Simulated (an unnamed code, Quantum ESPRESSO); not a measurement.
**TiZn in the Bh ordering: electron–phonon coupling with Quantum ESPRESSO**

Wanted: phonons, linewidths and couplings of TiZn in the Bh ordering from a second program. The first relaxation steps of the session are not shown, so no cell shown is the starting entry, unless a step says so.

Calculated with the unnamed code and Quantum ESPRESSO 7.5; DFT LDA, scalar-relativistic, plane waves, PAW, in the first sound run; inputs show where later runs differ.

The structure was built from a prototype and need not be the compound's stable phase.

**1. The cell after earlier relaxation steps**

The structure is hexagonal, space group P-6m2 (No. 187). The conventional cell has a = 2.656 Å, b = 2.656 Å, c = 4.702 Å, α = 90.00°, β = 90.00°, γ = 120.00°. Ti has 6 Ti at 2.66 Å and 6 Zn at 2.81 Å nearest. Nearest to Zn lie 6 Zn at 2.66 Å and 6 Ti at 2.81 Å. Farther neighbours are not listed.

As a file:

```cif
data_structure
_symmetry_space_group_name_H-M 'P 1'
_symmetry_Int_Tables_number 1
_cell_length_a 2.6559
_cell_length_b 2.6559
_cell_length_c 4.7023
_cell_angle_alpha 90.000
_cell_angle_beta 90.000
_cell_angle_gamma 120.000
_cell_volume 28.73
loop_
_atom_site_label
_atom_site_type_symbol
_atom_site_fract_x
_atom_site_fract_y
_atom_site_fract_z
_atom_site_occupancy
Ti1 Ti 0.33333 0.66667 0.25000 1
Zn2 Zn 0.66667 0.33333 0.75000 1
```

**2. Relaxing tightly for phonons**

Phonons are second derivatives about the minimum, so the remaining forces must be small: the thresholds are tightened. Earlier relaxation steps are not shown.

input.yaml

```yaml
crystal:
  lattice:
    - [2.6559172435, -2.689e-06, 0.0]
    - [-1.327956293, 2.3000931477, 0.0]
    - [0.0, 0.0, 4.7023290985]
  atoms:
    - { symbol: Ti, position: [0.3333333333, 0.6666666667, 0.25] }
    - { symbol: Zn, position: [0.6666666667, 0.3333333333, 0.75] }
kpoints:
  mp_grid: { grid: [12, 12, 6] }
hamiltonian:
  xc: lda
scf:
  occupations: { method: methfessel_paxton, width: 0.2 }
output:
  forces: true
  stress: true
  eigenvalues: true
relax:
  adjacent_minimum: "off"
  f_tol: 0.001
  max_steps: 60
  cell: { stress_tol: 0.01 }
```

The run is started by

```console
$ dft run input.yaml --threads 4 --pin off --max-ram 8192MiB --backend cpu --events-out ev --progress --plain --runs-dir out
```

Numbers of over 12 decimals in the logs are rounded to 6 here.

The log of the run:

```text
[the first part of the log is left out]
  E_xc         = -234.966336
  E_vxc        = -178.662593  (∫ρ·V_xc dr)
  E_paw        = -2751.081811  (= ΣΔE_a)
  E_vpaw       = -562.655017  (= ΣTr[D̂ρ^β])
  E_aug_tail   = -0.000264  (compensation charges beyond the density's cutoff)
  E_ewald      = -2461.588839
  E_core_change = 1.883092  (= ΣΔE_core)
  E_smearing   = 0.002545  (= −TS)
  E_closure    = -0.000000  (closes the sum)
  Σ components = -5696.684309   (vs F -5696.684309, Δ=0.00e0)
--- Forces (eV/Å), atoms counted from 1 ---
  atom   1  Ti    -0.00000000    -0.00000000     0.00000000
  atom   2  Zn    -0.00000000     0.00000000     0.00000000
  max |Σ_I F_I| component: 3.70e-17 eV/Å
--- Stress (GPa, compression-positive) ---
       -0.001517       0.000000       0.000000
        0.000000      -0.001517       0.000000
        0.000000       0.000000      -0.004861
  P = ⅓ Tr σ = -0.0026 GPa (-0.026 kbar)
--- Band table (eV; the first three rows and the last of 76) ---
  k-point 0: bands = ["-42.1496", "-18.7915", "-18.0462", "-18.0462", "4.3547", "5.9864", "6.2332", "6.2332", "6.7247", "6.7247", "11.2652", "12.0293", "14.9630", "14.9630", "17.0970", "17.0970"]
  k-point 1: bands = ["-42.1495", "-18.7932", "-18.0462", "-18.0462", "4.4867", "6.0541", "6.2322", "6.2322", "6.7247", "6.7247", "10.3660", "12.4132", "14.9702", "14.9702", "17.0914", "17.0914"]
  k-point 2: bands = ["-42.1495", "-18.7965", "-18.0462", "-18.0462", "4.7628", "6.2302", "6.2302", "6.3000", "6.7245", "6.7245", "9.0798", "12.6419", "14.9849", "14.9849", "17.0799", "17.0799"]
  k-point 75: bands = ["-41.8777", "-18.8741", "-18.8721", "-18.5608", "6.1689", "6.2186", "6.2417", "6.2503", "6.4816", "12.5592", "12.6917", "13.4019", "13.9054", "15.4819", "15.8356", "18.2341"]
--- Relaxed structure (4 steps of the walk, 4 accepted, 1 SCFs on fresh bases) ---
  F+E_penalty+E_count = -5696.68430889 eV   max|allowed force component| = 1.850e-17 eV/Å   (the final SCF, on the basis selected at the relaxed cell)
  cell:  # Å, volume = 28.7144 Å³
    - [2.654796, -2.687868846809294e-6, 0.0]
    - [-1.327395, 2.299122, 0.0]
    - [0.0, 0.0, 4.704429]
  atoms:
    - { symbol: Ti, position: [0.333333, 0.666667, 0.25] }
    - { symbol: Zn, position: [0.666667, 0.333333, 0.75] }
```

Run time: 4 s. Hardware: 4 threads of Arm Neoverse V2, shared host; peak memory 0.37 GiB; 14 s of CPU time.

Little changed from the start: no atom moved by 0.005 Å and no cell edge by 0.1 %.

Numbers from this step:

```
pressure          : -0.002632 GPa
volume per atom   : 14.36 Å³
metallic on mesh  : yes
gap on the k-mesh : 0 eV
```

The largest force is now zero by symmetry and the largest stress component 0.0049 GPa.

**3. Ground state with pw.x**

ph.x needs a tightly converged ground state on the same k mesh; the cell is that of the step before.

This step: DFT LDA, scalar-relativistic, plane waves, GBRV ultrasoft pseudopotentials (Quantum ESPRESSO 7.5).

pw.in

```
&control
   calculation = 'scf'
   prefix = 'x'
   outdir = './tmp'
   pseudo_dir = './pseudo'
   tprnfor = .true.
   tstress = .true.
/
&system
   ibrav = 0
   nat = 2
   ntyp = 2
   ecutwfc = 52.0
   ecutrho = 416.0
   occupations = 'smearing'
   smearing = 'mv'
   degauss = 0.01469973
   nbnd = 26
/
&electrons
   conv_thr = 1.0d-11
   mixing_beta = 0.5
/
ATOMIC_SPECIES
 Ti     47.8670  Ti.upf
 Zn     65.3800  Zn.upf
CELL_PARAMETERS angstrom
     2.654795624   -0.000002688    0.000000000
    -1.327395484    2.299121796    0.000000000
     0.000000000    0.000000000    4.704428612
ATOMIC_POSITIONS crystal
 Ti     0.333333333   0.666666667   0.250000000
 Zn     0.666666667   0.333333333   0.750000000
K_POINTS automatic
 10 10 4 0 0 0
```

The run is started by

```console
$ OMP_NUM_THREADS=1 mpirun -n 4 pw.x -nk 4 -in pw.in > pw.x.log
```

The log of the run:

```text
Program PWSCF v.7.5

     This program is part of the open-source Quantum ESPRESSO suite
     for quantum simulation of materials; please cite
         "P. Giannozzi et al., J. Phys.:Condens. Matter 21 395502 (2009);
         "P. Giannozzi et al., J. Phys.:Condens. Matter 29 465901 (2017);
         "P. Giannozzi et al., J. Chem. Phys. 152 154105 (2020);
     in publications or presentations arising from this work. More details at

     Message from routine setup:
     using ibrav=0 with symmetry is DISCOURAGED, use correct ibrav instead

     G-vector sticks info
     --------------------
     sticks:   dense  smooth     PW     G-vecs:    dense   smooth      PW
     Sum         721     361    121                27801     9869    1727

     Using Slab Decomposition

     bravais-lattice index     =            0
     lattice parameter (alat)  =       5.0168  a.u.
     unit-cell volume          =     193.7744 (a.u.)^3
     number of atoms/cell      =            2
     number of atomic types    =            2
     number of electrons       =        32.00
     number of Kohn-Sham states=           26
     kinetic-energy cutoff     =      52.0000  Ry
     charge density cutoff     =     416.0000  Ry
     scf convergence threshold =      1.0E-11
     mixing beta               =       0.5000
     number of iterations used =            8  plain     mixing
     Exchange-correlation= SLA  PZ   NOGX NOGC
                           (   1   1   0   0   0   0   0)

     celldm(1)=   5.016837  celldm(2)=   0.000000  celldm(3)=   0.000000
     celldm(4)=   0.000000  celldm(5)=   0.000000  celldm(6)=   0.000000

     crystal axes: (cart. coord. in units of alat)
               a(1) = (   1.000000  -0.000001   0.000000 )
               a(2) = (  -0.499999   0.866026   0.000000 )
               a(3) = (   0.000000   0.000000   1.772049 )

     reciprocal axes: (cart. coord. in units 2 pi/alat)
               b(1) = (  1.000001  0.577349 -0.000000 )
               b(2) = (  0.000001  1.154701 -0.000000 )
               b(3) = ( -0.000000 -0.000000  0.564318 )

     PseudoPot. # 1 for Ti read from file:
     ./pseudo/Ti.upf
     Pseudo is Ultrasoft + core correction, Zval = 12.0
     Using radial grid of  851 points,  6 beta functions with:
                l(1) =   0
                l(2) =   0
                l(3) =   1
                l(4) =   1
                l(5) =   2
                l(6) =   2
     Q(r) pseudized with  6 coefficients,  rinner =    1.000   1.000   1.000
                                                       1.000   1.000

     PseudoPot. # 2 for Zn read from file:
     ./pseudo/Zn.upf
     Pseudo is Ultrasoft, Zval = 20.0
     Using radial grid of  943 points,  6 beta functions with:
                l(1) =   0
                l(2) =   0
                l(3) =   1
                l(4) =   1
                l(5) =   2
                l(6) =   2
     Q(r) pseudized with  8 coefficients,  rinner =    1.100   1.100   1.100
                                                       1.100   1.100

     atomic species   valence    mass     pseudopotential
     Ti               12.00    47.86700     Ti( 1.00)
     Zn               20.00    65.38000     Zn( 1.00)

      6 Sym. Ops. (no inversion) found ( 3 have fractional translation)

   Cartesian axes

     site n.     atom                  positions (alat units)
         1        Ti     tau(   1) = (   0.0000006   0.5773503   0.4430123  )
         2        Zn     tau(   2) = (   0.5000003   0.2886746   1.3290369  )

     number of k points=    54  Marzari-Vanderbilt smearing, width (Ry)=  0.0147
                       cart. coord. in units 2pi/alat
        k(    1) = (   0.0000000   0.0000000   0.0000000), wk =   0.0050000
        k(    2) = (   0.0000000   0.0000000   0.1410796), wk =   0.0100000
        k(    3) = (   0.0000000   0.0000000  -0.2821592), wk =   0.0050000
        k(    4) = (   0.0000001   0.1154701   0.0000000), wk =   0.0300000
        k(    5) = (   0.0000001   0.1154701   0.1410796), wk =   0.0600000
        k(    6) = (   0.0000001   0.1154701  -0.2821592), wk =   0.0300000
        k(    7) = (   0.0000002   0.2309401   0.0000000), wk =   0.0300000
        k(    8) = (   0.0000002   0.2309401   0.1410796), wk =   0.0600000
        k(    9) = (   0.0000002   0.2309401  -0.2821592), wk =   0.0300000
        k(   10) = (   0.0000004   0.3464102   0.0000000), wk =   0.0300000
        k(   11) = (   0.0000004   0.3464102   0.1410796), wk =   0.0600000
        k(   12) = (   0.0000004   0.3464102  -0.2821592), wk =   0.0300000
        k(   13) = (   0.0000005   0.4618802   0.0000000), wk =   0.0300000
        k(   14) = (   0.0000005   0.4618802   0.1410796), wk =   0.0600000
        k(   15) = (   0.0000005   0.4618802  -0.2821592), wk =   0.0300000
        k(   16) = (  -0.0000006  -0.5773503   0.0000000), wk =   0.0150000
[...]
k(   47) = (   0.2000006   0.5773501   0.1410796), wk =   0.0600000
        k(   48) = (   0.2000006   0.5773501  -0.2821592), wk =   0.0300000
        k(   49) = (   0.1999995  -0.4618804   0.0000000), wk =   0.0300000
        k(   50) = (   0.1999995  -0.4618804   0.1410796), wk =   0.0600000
        k(   51) = (   0.1999995  -0.4618804  -0.2821592), wk =   0.0300000
        k(   52) = (   0.3000005   0.5196149   0.0000000), wk =   0.0300000
        k(   53) = (   0.3000005   0.5196149   0.1410796), wk =   0.0600000
        k(   54) = (   0.3000005   0.5196149  -0.2821592), wk =   0.0300000

     Dense  grid:    27801 G-vectors     FFT dimensions: (  36,  36,  60)

     Smooth grid:     9869 G-vectors     FFT dimensions: (  24,  24,  48)

     Check: negative core charge=   -0.000004

     Initial potential from superposition of free atoms

     starting charge      30.9999, renormalised to      32.0000

     negative rho (up, down):  4.699E-04 0.000E+00
     Starting wfcs are   23 randomized atomic wfcs +    3 random wfcs

     Self-consistent Calculation

     iteration #  1     ecut=    52.00 Ry     beta= 0.50
     Davidson diagonalization with overlap
     ethr =  1.00E-02,  avg # of iterations =  4.9

     total energy              =    -503.80846760 Ry
     estimated scf accuracy    <     115.01380245 Ry

     iteration #  2     ecut=    52.00 Ry     beta= 0.50
     Davidson diagonalization with overlap
     ethr =  1.00E-02,  avg # of iterations =  6.7

     total energy              =    -564.98761248 Ry
     estimated scf accuracy    <     255.29554944 Ry

     iteration #  3     ecut=    52.00 Ry     beta= 0.50
[...]
-110.4535 -65.0592 -65.0592 -65.0351 -40.8239 -17.4642 -16.7184 -16.7184
     5.9610   7.5000   7.6026   7.6026   8.0869   8.0869  11.0236  13.8781
    16.2937  16.2937  18.4111  18.4111  21.3740  29.7200  32.2936  33.7308
    33.7308  36.5009

          k = 0.0000 0.0000-0.2822 (  1220 PWs)   bands (ev):

  -110.4535 -65.0592 -65.0592 -65.0352 -40.8238 -17.4677 -16.7184 -16.7184
     6.2449   7.6006   7.6006   7.9148   8.0868   8.0868   9.6999  14.0153
    16.3086  16.3086  18.3995  18.3995  23.7214  26.9416  32.3524  33.5904
    33.5904  34.8151

          k = 0.0000 0.1155 0.0000 (  1224 PWs)   bands (ev):

  -110.4533 -65.0621 -65.0599 -65.0348 -40.8014 -17.4414 -16.8376 -16.7444
     5.9886   7.4036   7.5680   7.6736   7.9954   8.0726  12.9010  13.4291
    16.0061  16.5516  18.3482  18.4962  19.8437  30.1945  32.0433  32.6759
    32.7729  35.3377

          k = 0.0000 0.1155 0.1411 (  1222 PWs)   bands (ev):

  -110.4533 -65.0621 -65.0599 -65.0348 -40.8013 -17.4445 -16.8375 -16.7444
     6.2386   7.5522   7.5702   7.6717   7.9937   8.0736  11.3427  14.0884
    16.0213  16.5662  18.1171  18.3280  21.7228  29.7965  30.5998  32.2251
    32.6960  34.1312

          k = 0.0000 0.1155-0.2822 (  1228 PWs)   bands (ev):

  -110.4533 -65.0621 -65.0600 -65.0349 -40.8012 -17.4477 -16.8374 -16.7444
[...]
32.4161  33.6954

          k = 0.0000 0.2309 0.0000 (  1218 PWs)   bands (ev):

[...]
32.2540  33.8875

          k = 0.0000 0.2309 0.1411 (  1230 PWs)   bands (ev):

[...]
31.4460  32.8370

          k = 0.0000 0.2309-0.2822 (  1224 PWs)   bands (ev):

[...]
30.8543  32.3792

          k = 0.0000 0.3464 0.0000 (  1222 PWs)   bands (ev):

[...]
31.4583  33.2540

          k = 0.0000 0.3464 0.1411 (  1234 PWs)   bands (ev):

[...]
30.5920  32.7744

          k = 0.0000 0.3464-0.2822 (  1226 PWs)   bands (ev):

[...]
29.2075  31.4172

          k = 0.0000 0.4619 0.0000 (  1234 PWs)   bands (ev):

[...]
29.3657  32.0366

          k = 0.0000 0.4619 0.1411 (  1227 PWs)   bands (ev):

[...]
29.5525  31.8561

          k = 0.0000 0.4619-0.2822 (  1234 PWs)   bands (ev):

[...]
k =-0.0000-0.5774 0.0000 (  1232 PWs)   bands (ev):

[...]
k =-0.0000-0.5774 0.1411 (  1232 PWs)   bands (ev):

[...]
k =-0.0000-0.5774-0.2822 (  1240 PWs)   bands (ev):

[...]
k = 0.1000 0.1732 0.0000 (  1225 PWs)   bands (ev):

[...]
k = 0.1000 0.1732 0.1411 (  1223 PWs)   bands (ev):

[...]
k = 0.1000 0.1732-0.2822 (  1216 PWs)   bands (ev):

[...]
k = 0.1000 0.2887 0.0000 (  1221 PWs)   bands (ev):

[...]
k = 0.1000 0.2887 0.1411 (  1227 PWs)   bands (ev):

[...]
k = 0.1000 0.2887-0.2822 (  1224 PWs)   bands (ev):

[...]
k = 0.1000 0.4041 0.0000 (  1230 PWs)   bands (ev):

[...]
k = 0.1000 0.4041 0.1411 (  1231 PWs)   bands (ev):

[...]
k = 0.1000 0.4041-0.2822 (  1228 PWs)   bands (ev):

[...]
k = 0.1000 0.5196 0.0000 (  1233 PWs)   bands (ev):

[...]
k = 0.1000 0.5196 0.1411 (  1230 PWs)   bands (ev):

[...]
k = 0.1000 0.5196-0.2822 (  1232 PWs)   bands (ev):

[...]
k = 0.1000-0.5196 0.0000 (  1233 PWs)   bands (ev):

[...]
k = 0.1000-0.5196 0.1411 (  1230 PWs)   bands (ev):

[...]
k = 0.1000-0.5196-0.2822 (  1232 PWs)   bands (ev):

[...]
k = 0.1000-0.4041 0.0000 (  1230 PWs)   bands (ev):

[...]
k = 0.1000-0.4041 0.1411 (  1231 PWs)   bands (ev):

[...]
k = 0.1000-0.4041-0.2822 (  1228 PWs)   bands (ev):

[...]
k = 0.1000-0.2887 0.0000 (  1221 PWs)   bands (ev):

[...]
k = 0.1000-0.2887 0.1411 (  1227 PWs)   bands (ev):

[...]
k = 0.1000-0.2887-0.2822 (  1224 PWs)   bands (ev):

[...]
k = 0.2000 0.3464 0.0000 (  1236 PWs)   bands (ev):

[...]
k = 0.2000 0.3464 0.1411 (  1229 PWs)   bands (ev):

[...]
k = 0.2000 0.3464-0.2822 (  1220 PWs)   bands (ev):

[...]
k = 0.2000 0.4619 0.0000 (  1224 PWs)   bands (ev):

[...]
k = 0.2000 0.4619 0.1411 (  1227 PWs)   bands (ev):

[...]
k = 0.2000 0.4619-0.2822 (  1230 PWs)   bands (ev):

[...]
k = 0.2000 0.5774 0.0000 (  1222 PWs)   bands (ev):

[...]
k = 0.2000 0.5774 0.1411 (  1223 PWs)   bands (ev):

[...]
28.3951  29.3836

          k = 0.2000 0.5774-0.2822 (  1230 PWs)   bands (ev):

[...]
29.6791  31.4747

          k = 0.2000-0.4619 0.0000 (  1224 PWs)   bands (ev):

[...]
29.6167  29.7662

          k = 0.2000-0.4619 0.1411 (  1227 PWs)   bands (ev):

[...]
28.3148  31.1661

          k = 0.2000-0.4619-0.2822 (  1230 PWs)   bands (ev):

[...]
29.0856  30.3736

          k = 0.3000 0.5196 0.0000 (  1216 PWs)   bands (ev):

[...]
7.4602   7.4822   7.6620   7.7061   7.8868  13.6021  14.3270  14.3765
    15.2983  15.6702  18.1711  19.0261  20.3851  24.0232  25.6076  26.2005
    27.8279  28.5971

          k = 0.3000 0.5196 0.1411 (  1219 PWs)   bands (ev):

  -110.4503 -65.0831 -65.0775 -65.0315 -40.5559 -17.6477 -17.4206 -17.2329
     7.4527   7.5002   7.6458   7.7184   7.8730  13.3602  14.4035  14.6666
    15.3385  15.5947  18.5501  19.3635  19.7594  22.9768  25.1425  25.4724
    28.4633  30.6220

          k = 0.3000 0.5196-0.2822 (  1222 PWs)   bands (ev):

  -110.4503 -65.0831 -65.0774 -65.0316 -40.5559 -17.6474 -17.4205 -17.2334
     7.4672   7.4817   7.6547   7.7229   7.8573  13.1661  14.5544  14.6349
    15.2614  16.6584  17.0908  19.8550  20.8181  21.6177  24.1587  25.1383
    30.6006  32.4704

     the Fermi energy is    15.0374 ev

!    total energy              =    -580.49109979 Ry
     estimated scf accuracy    <          1.1E-12 Ry
     smearing contrib. (-TS)   =       0.00046173 Ry
     internal energy E=F+TS    =    -580.49156152 Ry

     The total energy is F=E-TS. E is the sum of the following terms:
     one-electron contribution =    -412.99230788 Ry
     hartree contribution      =     219.99223607 Ry
     xc contribution           =     -59.53730162 Ry
     ewald contribution        =    -327.95418810 Ry

     convergence has been achieved in  21 iterations

     negative rho (up, down):  3.074E-04 0.000E+00

     Forces acting on atoms (cartesian axes, Ry/au):

     atom    1 type  1   force =     0.00000000    0.00000000    0.00000000
     atom    2 type  2   force =     0.00000000    0.00000000   -0.00000000

     Total force =     0.000000     Total SCF correction =     0.000000

     Computing stress (Cartesian axis) and pressure

     negative rho (up, down):  3.074E-04 0.000E+00
          total   stress  (Ry/bohr**3)                   (kbar)     P=       -3.64
  -0.00002208   0.00000000   0.00000000           -3.25        0.00        0.00
   0.00000000  -0.00002208   0.00000000            0.00       -3.25        0.00
   0.00000000   0.00000000  -0.00003014            0.00        0.00       -4.43

     Writing all to output data dir ./tmp/x.save/ :
     XML data file, charge density, pseudopotentials, collected wavefunctions

   JOB DONE.
```

Hardware: 4 MPI ranks.

Numbers from this step:

```yaml
pressure: -0.3643 GPa
```

With these potentials, mesh and smearing the cell is at -0.36 GPa.

(Part 1 of 4 ends here.)

[Logs are printed without paths, hosts, clocks, repeated set-up lines and the standing remarks that a program may print on its own settings, such as how far it seeks lower states.]

[Hosts, paths, dates, database ids (printed as entryN), source tags and the programs' standing remarks are cut or masked in the printed files.]
